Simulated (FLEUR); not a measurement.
## E(M) of LiRh

Wanted: E(M) for LiRh, with its minima.

Program: FLEUR MaX-R8.1. Level of theory: LDA (VWN); all-electron FLAPW, Dirac cores, scalar-relativistic bands. Results are calculated unless marked as measured.

### 1. The starting structure

It takes space group P-6m2 (No. 187, hexagonal). The conventional cell has a = 2.652 Å, b = 2.652 Å, c = 4.327 Å, α = 90.00°, β = 90.00°, γ = 120.00°. Nearest to Li lie 6 Rh at 2.65 Å and 6 Li at 2.65 Å. Rh has 6 Li at 2.65 Å and 6 Rh at 2.65 Å nearest. Farther neighbours are not listed.

The cell comes from a database of computed structures and need not be the stable phase.

### 2. The free run

The free run tells which range of moments is worth scanning.

inpgen writes inp.xml from crystal.txt; cutoffs, mixing, functional, smearing and local orbitals are then set in the file. The k list default-1 (kpts.xml, not shown) is a Γ-centred 12×12×6 mesh; where the ranks do not divide the number of points, some are split in two of half the weight.

inp.xml

```
<?xml version="1.0" encoding="UTF-8" standalone="no"?>
<fleurInput fleurInputVersion="0.39">
   <comment>
      LiRh
   </comment>
   <calculationSetup>
      <cutoffs Kmax="3.6" Gmax="10.8" GmaxXC="10.8" numbands="0"/>
      <scfLoop itmax="90" minDistance="0.00002" maxIterBroyd="15" imix="Anderson" alpha="0.05" precondParam="0.5" spinf="2.0" sdNocoIR="T"/>
      <coreElectrons ctail="T" frcor="F" kcrel="1" coretail_lmax="0"/>
      <xcFunctional name="vwn" relativisticCorrections="F"/>
      <magnetism jspins="2"/>
      <soc l_soc="F" theta="0.0" phi="0.0" spav="F"/>
      <expertModes spex="0" secvar="F"/>
      <geometryOptimization l_f="F" forcealpha="1.0" forcemix="BFGS" epsdisp="0.00001" epsforce="0.00001"/>
      <ldaU l_linMix="F" mixParam="0.05" spinf="1.0"/>
   </calculationSetup>
   <cell>
      <bzIntegration valenceElectrons="16.0" mode="hist" fermiSmearingEnergy="0.00183747">
         <kPointListSelection listName="default-1"/>
         <xi:include xmlns:xi="http://www.w3.org/2001/XInclude" href="kpts.xml"> </xi:include>
      </bzIntegration>
      <xi:include xmlns:xi="http://www.w3.org/2001/XInclude" href="sym.xml"> </xi:include>
      <bulkLattice scale="1.0">
         <bravaisMatrix>
            <row-1>    5.0121214699285428     0.0000000000000000     0.0000000000000000</row-1>
            <row-2>   -2.5060607349642714     4.3406245198070650     0.0000000000000000</row-2>
            <row-3>    0.0000000000000000     0.0000000000000000     8.1760973843865692</row-3>
         </bravaisMatrix>
      </bulkLattice>
   </cell>
   <atomSpecies>
      <species name="Lithium (Li)" element="Li" atomicNumber="3">
         <mtSphere radius="1.76" gridPoints="583" logIncrement="0.017"/>
         <atomicCutoffs lmax="6" lnonsphr="4"/>
         <electronConfig flipSpins="F">
            <coreConfig>(1s1/2)</coreConfig>
            <valenceConfig>(2s1/2)</valenceConfig>
            <stateOccupation state="(2s1/2)" spinUp="0.500000" spinDown="0.500000"/>
         </electronConfig>
         <energyParameters s="2" p="2" d="3" f="4"/>
      </species>
      <species name="Rhodium (R1.001" element="Rh" atomicNumber="45">
         <mtSphere radius="2.44" gridPoints="807" logIncrement="0.016"/>
         <atomicCutoffs lmax="10" lnonsphr="8"/>
         <electronConfig flipSpins="F">
            <coreConfig>(1s1/2) (2s1/2) (2p1/2) (2p3/2) (3s1/2) (3p1/2) (3p3/2) (4s1/2) (3d3/2) (3d5/2)</coreConfig>
            <valenceConfig>(4p1/2) (4p3/2) (5s1/2) (4d3/2) (4d5/2)</valenceConfig>
            <stateOccupation state="(5s1/2)" spinUp="0.5" spinDown="0.5"/>
            <stateOccupation state="(4d3/2)" spinUp="1.6" spinDown="1.6"/>
            <stateOccupation state="(4d5/2)" spinUp="2.9005" spinDown="1.8995"/>
         </electronConfig>
         <energyParameters s="5" p="5" d="4" f="4"/>
         <lo type="SCLO" l="1" n="4" eDeriv="0"/>
      </species>
   </atomSpecies>
   <atomGroups>
      <atomGroup species="Lithium (Li)">
         <relPos label="                   1">.0000000000 .0000000000 1.000/2.000</relPos>
         <force calculate="T" relaxXYZ="TTT"/>
      </atomGroup>
      <atomGroup species="Rhodium (R1.001">
         <relPos label="                   2">-1.000/3.000 1.000/3.000 .0000000000</relPos>
         <force calculate="T" relaxXYZ="TTT"/>
      </atomGroup>
   </atomGroups>
   <output dos="F" band="F" slice="F">
      <bandDOS minEnergy="-.5*Htr" maxEnergy="0.5*Htr" sigma="0.015" storeEVData="T"/>
      <plotting iplot="0" polar="F">
         <plot TwoD="T" vec1="  1.0  0.0  0.0" vec2="  0.0  1.0  0.0" vec3="  0.0  0.0  1.0" zero="  0.0  0.0  0.0" file="plot"/>
      </plotting>
      <moessbauerParams electricFieldGradient="F" isomerShift="F" coreHyperfine="F" valenceHyperfine="F"/>
   </output>
</fleurInput>
```

crystal.txt

```
LiRh
&input film=F cartesian=F /
2.65230046020  0.00000000000  0.00000000000
-1.32615023010  2.29695957700  0.00000000000
0.00000000000  0.00000000000  4.32660441000
1.8897261246
1.0 1.0 1.0

2
3 0.00000000000  0.00000000000  0.50000000000
45 0.66666666667  0.33333333333  0.00000000000 : 1.001

&kpt div1=12 div2=12 div3=6 gamma=T /
```

The run is started by

```bash
$ OMP_NUM_THREADS=1 inpgen -f crystal.txt > inpgen.log  # inp.xml is then edited as shown
$ OMP_NUM_THREADS=1 mpirun -n 4 fleur_MPI > fleur.log
```

Output:

```text
Welcome to FLEUR        (www.flapw.de)
      MaX-Release 8.1          (www.max-centre.eu)

 ========== k-point set info ==========
 Selected k-point list: default-1
 k-point list type: mesh
 12 x 12 x 6
 Number of k points: 76

 ------------Calculation Setup---------------------------
 Number of MPI-tasks      :            4
 Number of PE/node        :            4
 Number of OMP-threads    :            1
 k-points in parallel     :            4
 pe's per k-point         :            1
 No of k-point loops      :           19
 Eigenvalue solver        :       lapack
 Number of basis functions:          156
 Approximate size of matrices (H+S) per k-point:         0.001 GB
 --------------------------------------------------------
 [... lines of the core solver left out ...]
 Iteration:     1   Distance:      15.84356802 me/bohr^3
 [... lines of the core solver left out ...]
 Iteration:     2   Distance:      13.21501134 me/bohr^3
 [... lines of the core solver left out ...]
 Iteration:     3   Distance:       6.54477626 me/bohr^3
 [... lines of the core solver left out ...]
 Iteration:     4   Distance:       4.06074456 me/bohr^3
 [... lines of the core solver left out ...]
[... rest left out ...]

--- out.xml (last complete iteration) ---
<iteration numberForCurrentRun="   21" overallNumber="   21">
         <energyParameters units="Htr">
            <atomicEP atomType="1" spin="1" branch="2s" branchLowest="-1.31" branchHighest="3.35" value="0.2818895144"/>
            <atomicEP atomType="1" spin="1" branch="2p" branchLowest="-9.99" branchHighest="2.31" value="0.3663534904"/>
            <atomicEP atomType="1" spin="1" branch="3d" branchLowest="-9.99" branchHighest="4.74" value="0.5572951385"/>
            <atomicEP atomType="1" spin="1" branch="4f" branchLowest="-9.99" branchHighest="7.40" value="0.7172779813"/>
            <atomicEP atomType="2" spin="1" branch="5s" branchLowest="-2.60" branchHighest="1.82" value="0.1246221330"/>
            <atomicEP atomType="2" spin="1" branch="5p" branchLowest="-1.40" branchHighest="2.51" value="0.2551653925"/>
            <atomicEP atomType="2" spin="1" branch="4d" branchLowest="-10.64" branchHighest="0.41" value="0.1758300912"/>
            <atomicEP atomType="2" spin="1" branch="4f" branchLowest="-9.99" branchHighest="2.26" value="0.5462285522"/>
            <loAtomicEP atomType="2" spin="1" branch="4p" branchLowest="-17.31" branchHighest="-1.40" value="-1.4374078010"/>
            <atomicEP atomType="1" spin="2" branch="2s" branchLowest="-1.31" branchHighest="3.35" value="0.2818895707"/>
            <atomicEP atomType="1" spin="2" branch="2p" branchLowest="-9.99" branchHighest="2.31" value="0.3663535466"/>
            <atomicEP atomType="1" spin="2" branch="3d" branchLowest="-9.99" branchHighest="4.74" value="0.5572951965"/>
            <atomicEP atomType="1" spin="2" branch="4f" branchLowest="-9.99" branchHighest="7.40" value="0.7172780395"/>
            <atomicEP atomType="2" spin="2" branch="5s" branchLowest="-2.60" branchHighest="1.82" value="0.1246221524"/>
            <atomicEP atomType="2" spin="2" branch="5p" branchLowest="-1.40" branchHighest="2.51" value="0.2551654153"/>
            <atomicEP atomType="2" spin="2" branch="4d" branchLowest="-10.64" branchHighest="0.41" value="0.1758300740"/>
            <atomicEP atomType="2" spin="2" branch="4f" branchLowest="-9.99" branchHighest="2.26" value="0.5462285770"/>
            <loAtomicEP atomType="2" spin="2" branch="4p" branchLowest="-17.31" branchHighest="-1.40" value="-1.4374078386"/>
         </energyParameters>
         <bandgap value="0.0000009830" units="eV"/>
         <sumValenceSingleParticleEnergies value="-6.9604965602" units="Htr"/>
         <FermiEnergy value="0.2510909229" units="Htr"/>
         <valenceDensity>
            <mtCharges spin="1">
               <mtCharge atomType="1" total="0.1038268" s="0.0367665" p="0.0613138" d="0.0049431" f="0.0006783"/>
               <mtCharge atomType="2" total="6.8368676" s="0.2049099" p="3.1166474" d="3.4941314" f="0.0160676"/>
            </mtCharges>
            <mtCharges spin="2">
               <mtCharge atomType="1" total="0.1038267" s="0.0367665" p="0.0613137" d="0.0049431" f="0.0006783"/>
               <mtCharge atomType="2" total="6.8368683" s="0.2049099" p="3.1166474" d="3.4941322" f="0.0160676"/>
            </mtCharges>
            <spinDependentCharge spin="1" total="7.9999998" interstitial="1.0593054" mtSpheres="6.9406944"/>
            <spinDependentCharge spin="2" total="8.0000002" interstitial="1.0593052" mtSpheres="6.9406951"/>
            <totalCharge value="16.0000000000"/>
         </valenceDensity>
         <allElectronCharges>
            <spinDependentCharge spin="1" total="23.9999997" interstitial="1.0713469" mtSpheres="22.9286529"/>
            <spinDependentCharge spin="2" total="24.0000002" interstitial="1.0713467" mtSpheres="22.9286535"/>
            <totalCharge value="47.9999999563"/>
         </allElectronCharges>
         <magneticMomentsInMTSpheres units="muBohr">
            <globalMagMoment atomType="1" vec="0.00000   0.00000   0.00000"/>
            <localMagMoment atomType="1" vec="0.00000   0.00000   0.00000"/>
            <globalMagMoment atomType="2" vec="0.00000   0.00000   0.00000"/>
            <localMagMoment atomType="2" vec="0.00000   0.00000   0.00000"/>
         </magneticMomentsInMTSpheres>
         <moessbauerParams unitsHFF="kG" unitsIS="e/bohr^3" unitsEFG="Htr/bohr^2">
         </moessbauerParams>
         <totalEnergy value="    -4788.1463330644" units="Htr">
            <sumOfEigenvalues value="    -2859.3341922782">
               <coreElectrons value="-2852.3736957180"/>
               <valenceElectrons value="-6.9604965602"/>
            </sumOfEigenvalues>
            <densityCoulombPotentialIntegral value="-7668.2352959315"/>
            <densityEffectivePotentialIntegral value="-7848.6756470654"/>
            <chargeDenXCDenIntegral value="-136.1236622477"/>
            <FockExchangeEnergyValence value="0.0000000000"/>
            <FockExchangeEnergyCore value="0.0000000000"/>
            <atomTypeDependentContributions atomType="1">
               <electronNucleiInteractionDifferentMTs value="8.1999927262"/>
               <MadelungTerm value="-1.0178345750"/>
            </atomTypeDependentContributions>
            <atomTypeDependentContributions atomType="2">
               <electronNucleiInteractionDifferentMTs value="5780.0279364274"/>
               <MadelungTerm value="-18.0007139096"/>
            </atomTypeDependentContributions>
            <tkbTimesEntropy value="0.0003295385"/>
            <freeEnergy value="-4788.1466626029"/>
            <extrapolationTo0K value="-4788.1464978337"/>
         </totalEnergy>
         <densityConvergence units="me/bohr^3">
            <chargeDensity spin="1" distance="0.0000122891"/>
            <chargeDensity spin="2" distance="0.0000085406"/>
            <overallChargeDensity distance="0.0000172768"/>
            <spinDensity distance="0.0000122244"/>
         </densityConvergence>
      </iteration>
```

Elapsed: 10 s, on 4 MPI ranks of Intel Xeon 6975P-C (Granite Rapids), shared host; peak memory 0.25 GiB.

Numbers from this step:

```yaml
free_energy: -130292.1082 eV
program_s_band_gap_on_this_mesh_in_a_metal_only_a_level_spacing: 9.83e-7 eV
final_state: non-magnetic
```

After 21 cycles the seed has died away: no moment is left.

### 3. No spin polarisation

Changes to inp.xml since step 2:

```diff
@@ -10,3 +10,3 @@
       <xcFunctional name="vwn" relativisticCorrections="F"/>
-      <magnetism jspins="2"/>
+      <magnetism jspins="1"/>
       <soc l_soc="F" theta="0.0" phi="0.0" spav="F"/>
@@ -41,3 +41,3 @@
       </species>
-      <species name="Rhodium (R1.001" element="Rh" atomicNumber="45">
+      <species name="Rhodium (Rh)" element="Rh" atomicNumber="45">
          <mtSphere radius="2.44" gridPoints="807" logIncrement="0.016"/>
@@ -47,5 +47,5 @@
             <valenceConfig>(4p1/2) (4p3/2) (5s1/2) (4d3/2) (4d5/2)</valenceConfig>
-            <stateOccupation state="(5s1/2)" spinUp="0.5" spinDown="0.5"/>
-            <stateOccupation state="(4d3/2)" spinUp="1.6" spinDown="1.6"/>
-            <stateOccupation state="(4d5/2)" spinUp="2.9005" spinDown="1.8995"/>
+            <stateOccupation state="(5s1/2)" spinUp="0.500000" spinDown="0.500000"/>
+            <stateOccupation state="(4d3/2)" spinUp="1.600000" spinDown="1.600000"/>
+            <stateOccupation state="(4d5/2)" spinUp="2.400000" spinDown="2.400000"/>
          </electronConfig>
@@ -60,3 +60,3 @@
       </atomGroup>
-      <atomGroup species="Rhodium (R1.001">
+      <atomGroup species="Rhodium (Rh)">
          <relPos label="                   2">-1.000/3.000 1.000/3.000 .0000000000</relPos>
```

Changes to crystal.txt since step 2:

```diff
@@ -10,3 +10,3 @@
 3 0.00000000000  0.00000000000  0.50000000000
-45 0.66666666667  0.33333333333  0.00000000000 : 1.001
+45 0.66666666667  0.33333333333  0.00000000000
```

Output:

```text
[banner, memory and clock lines left out]
Welcome to FLEUR        (www.flapw.de)
      MaX-Release 8.1          (www.max-centre.eu)

 ========== k-point set info ==========
 Selected k-point list: default-1
 k-point list type: mesh
 12 x 12 x 6
 Number of k points: 76

 [... set-up left out ...]
 Iteration:     1   Distance:       0.00000000 me/bohr^3

 ********************************************************************
 Run finished successfully
 Stop message:
   all done
 ********************************************************************
```

Elapsed: 1.6 s, on 4 MPI ranks; peak memory 0.07 GiB.

The run ended without a usable result.

### 4. Moment fixed at 0.075 μB

Two Fermi energies hold the total moment; the run starts from the free run's density.

Changes to inp.xml since step 3:

```diff
@@ -10,3 +10,3 @@
       <xcFunctional name="vwn" relativisticCorrections="F"/>
-      <magnetism jspins="1"/>
+      <magnetism jspins="2" fixed_moment="-0.075"/>
       <soc l_soc="F" theta="0.0" phi="0.0" spav="F"/>
@@ -41,3 +41,3 @@
       </species>
-      <species name="Rhodium (Rh)" element="Rh" atomicNumber="45">
+      <species name="Rhodium (R1.001" element="Rh" atomicNumber="45">
          <mtSphere radius="2.44" gridPoints="807" logIncrement="0.016"/>
@@ -47,5 +47,5 @@
             <valenceConfig>(4p1/2) (4p3/2) (5s1/2) (4d3/2) (4d5/2)</valenceConfig>
-            <stateOccupation state="(5s1/2)" spinUp="0.500000" spinDown="0.500000"/>
-            <stateOccupation state="(4d3/2)" spinUp="1.600000" spinDown="1.600000"/>
-            <stateOccupation state="(4d5/2)" spinUp="2.400000" spinDown="2.400000"/>
+            <stateOccupation state="(5s1/2)" spinUp="0.5" spinDown="0.5"/>
+            <stateOccupation state="(4d3/2)" spinUp="1.6" spinDown="1.6"/>
+            <stateOccupation state="(4d5/2)" spinUp="2.9005" spinDown="1.8995"/>
          </electronConfig>
@@ -60,3 +60,3 @@
       </atomGroup>
-      <atomGroup species="Rhodium (Rh)">
+      <atomGroup species="Rhodium (R1.001">
          <relPos label="                   2">-1.000/3.000 1.000/3.000 .0000000000</relPos>
```

The run is started by

```bash
$ OMP_NUM_THREADS=1 mpirun -n 4 fleur_MPI > fleur.log
```

Output:

```text
[banner, memory and clock lines left out]
Welcome to FLEUR        (www.flapw.de)
      MaX-Release 8.1          (www.max-centre.eu)

 ========== k-point set info ==========
 Selected k-point list: default-1
 k-point list type: mesh
 12 x 12 x 6
 Number of k points: 76

 [... set-up left out ...]
 Iteration:     1   Distance:       1.29606710 me/bohr^3
 [... lines of the core solver left out ...]
 Iteration:     2   Distance:       1.23774273 me/bohr^3
 [... lines of the core solver left out ...]
 Iteration:     3   Distance:       0.06103578 me/bohr^3
 [... lines of the core solver left out ...]
 Iteration:     4   Distance:       0.05681041 me/bohr^3
 [... lines of the core solver left out ...]
 Iteration:     5   Distance:       0.03119808 me/bohr^3
 [... lines of the core solver left out ...]
[... rest left out ...]

--- out.xml (last complete iteration) ---
<iteration numberForCurrentRun="   12" overallNumber="   33">
         [... left out ...]
         <bandgap value="0.0007924734" units="eV"/>
         <sumValenceSingleParticleEnergies value="-3.4828790958" units="Htr"/>
         <bandgap value="0.0099277934" units="eV"/>
         <sumValenceSingleParticleEnergies value="-6.9604175981" units="Htr"/>
         <FermiEnergy value="0.2522685939" units="Htr"/>
         <FixedTotalMoment fermiEnergyUp="0.2495598857" fermiEnergyDown="0.2522685939" units="Htr"/>
         [... left out ...]
         <magneticMomentsInMTSpheres units="muBohr">
            <globalMagMoment atomType="1" vec="0.00000   0.00000   0.00089"/>
            <globalMagMoment atomType="2" vec="0.00000   0.00000  -0.07740"/>
         </magneticMomentsInMTSpheres>
         [... left out ...]
         <totalEnergy value="    -4788.1462655320" units="Htr">
            <sumOfEigenvalues value="    -2859.3338067390">
               <coreElectrons value="-2852.3733891409"/>
               <valenceElectrons value="-6.9604175981"/>
            </sumOfEigenvalues>
         [... left out ...]
            <freeEnergy value="-4788.1466112678"/>
            <extrapolationTo0K value="-4788.1464383999"/>
         </totalEnergy>
         <densityConvergence units="me/bohr^3">
            <chargeDensity spin="1" distance="0.0000108422"/>
            <chargeDensity spin="2" distance="0.0000143553"/>
            <overallChargeDensity distance="0.0000195934"/>
            <spinDensity distance="0.0000162281"/>
         </densityConvergence>
      </iteration>
```

Wall time 6.7 s (4 MPI ranks); peak memory 0.25 GiB.

Numbers from this step:

```
magnetization : -0.075 μB
```

Its energy lies +1.4 meV a cell from the free run's.

(Continued in part 2 of 2.)

[Logs and program files are shortened in this print: banners, set-up blocks, solver, clock and traceback lines can be left out without a mark of their own.]

[Logs are printed without paths, hosts, clocks, repeated set-up lines and the standing remarks that a program may print on its own settings, such as how far it seeks lower states.]

[Hosts, paths, dates, database ids (printed as entryN), source tags and the programs' standing remarks are cut or masked in the printed files.]

[Where a cell is said to come from a database of computed structures, the database is the Materials Project.]
